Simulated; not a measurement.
Computed results, one entry a study.

```cif
data_fe15n
_symmetry_space_group_name_H-M 'P 1'
_symmetry_Int_Tables_number 1
_cell_length_a 8.6100
_cell_length_b 2.8700
_cell_length_c 23.2400
_cell_angle_alpha 90.000
_cell_angle_beta 90.000
_cell_angle_gamma 90.000
_cell_volume 574.28
loop_
_atom_site_label
_atom_site_type_symbol
_atom_site_fract_x
_atom_site_fract_y
_atom_site_fract_z
_atom_site_occupancy
Fe1 Fe 0.00000 0.00000 0.36575 1
Fe2 Fe 0.33333 0.00000 0.36575 1
Fe3 Fe 0.66667 0.00000 0.36575 1
Fe4 Fe 0.16667 0.50000 0.42750 1
Fe5 Fe 0.50000 0.50000 0.42750 1
Fe6 Fe 0.83333 0.50000 0.42750 1
Fe7 Fe 0.99591 0.00000 0.49050 1
Fe8 Fe 0.33742 0.00000 0.49050 1
Fe9 Fe 0.66667 0.00000 0.49089 1
Fe10 Fe 0.16667 0.50000 0.54438 1
Fe11 Fe 0.49897 0.50000 0.55339 1
Fe12 Fe 0.83437 0.50000 0.55339 1
Fe13 Fe 0.01549 0.00000 0.61201 1
Fe14 Fe 0.31784 0.00000 0.61201 1
Fe15 Fe 0.66667 0.00000 0.61154 1
N16 N 0.16667 0.50000 0.62490 1
_calc_subject 'Simulated STM of Fe(100)-(3x1)-N, hollow site'
_calc_method 'plane-wave DFT, PBE-D3(BJ), built-in PAW; Tersoff-Hamann images (and 3 further levels or steps)'
_calc_program 'unnamed code'
_calc_settings_of_one_run 'cutoff 420 eV, 8×20×1 k-mesh, Fermi-Dirac occupations, smearing width 0.05 eV, collinear spin, surface Fe(100)-(3x1)-N, hollow site, biases (-0.3, -1, -2, 0.3, 1, 2) V, heights (3, 4.5) Å, PAW set soft 2, starting moments on Fe, summing to 37.5 μB'
_calc_cost '6 runs, 1.7 h in all on 8 threads of Arm Neoverse V2, shared host (the runs of this entry)'
_calc_notes 'The run is spin-polarised, with a total moment of 38.58 μB a cell (absolute 40.43). The program’s warnings: dispersion switch in reach, moment headroom below auto and stability check not made. The in-plane cell was held at the value typed in, not relaxed.'
_calc_work_function '4.07 eV'
_calc_filled_states_sample_bias_minus_0p3_v_setpoint_the_mean_density_at_3_a 'corrugation 0.25 Å, highest 0.8 Å off the nearest upper atom (Fe)'
_calc_filled_states_sample_bias_minus_0p3_v_setpoint_the_mean_density_at_4p5_a 'corrugation 0.12 Å, highest 1.0 Å off the nearest upper atom (Fe)'
_calc_filled_states_sample_bias_minus_1_v_setpoint_the_mean_density_at_3_a 'corrugation 0.29 Å, highest 1.0 Å off the nearest upper atom (Fe)'
_calc_filled_states_sample_bias_minus_1_v_setpoint_the_mean_density_at_4p5_a 'corrugation 0.16 Å, highest 1.1 Å off the nearest upper atom (Fe)'
_calc_filled_states_sample_bias_minus_2_v_setpoint_the_mean_density_at_3_a 'corrugation 0.34 Å, highest 1.3 Å off the nearest upper atom (Fe)'
_calc_filled_states_sample_bias_minus_2_v_setpoint_the_mean_density_at_4p5_a 'corrugation 0.21 Å, highest 1.4 Å off the nearest upper atom (Fe)'
_calc_empty_states_sample_bias_plus_0p3_v_setpoint_the_mean_density_at_3_a 'corrugation 0.30 Å, highest 1.0 Å off the nearest upper atom (Fe)'
_calc_empty_states_sample_bias_plus_0p3_v_setpoint_the_mean_density_at_4p5_a 'corrugation 0.19 Å, highest 1.1 Å off the nearest upper atom (Fe)'
_calc_empty_states_sample_bias_plus_1_v_setpoint_the_mean_density_at_3_a 'corrugation 0.47 Å, highest over Fe'
_calc_empty_states_sample_bias_plus_1_v_setpoint_the_mean_density_at_4p5_a 'corrugation 0.48 Å, highest over Fe'
_calc_empty_states_sample_bias_plus_2_v_setpoint_the_mean_density_at_3_a 'corrugation 0.63 Å, highest over Fe'
_calc_empty_states_sample_bias_plus_2_v_setpoint_the_mean_density_at_4p5_a 'corrugation 0.52 Å, highest over Fe'
```

[Logs are printed without paths, hosts, clocks, repeated set-up lines and the standing remarks that a program may print on its own settings, such as how far it seeks lower states.]

[Hosts, paths, dates, database ids (printed as entryN), source tags and the programs' standing remarks are cut or masked in the printed files.]
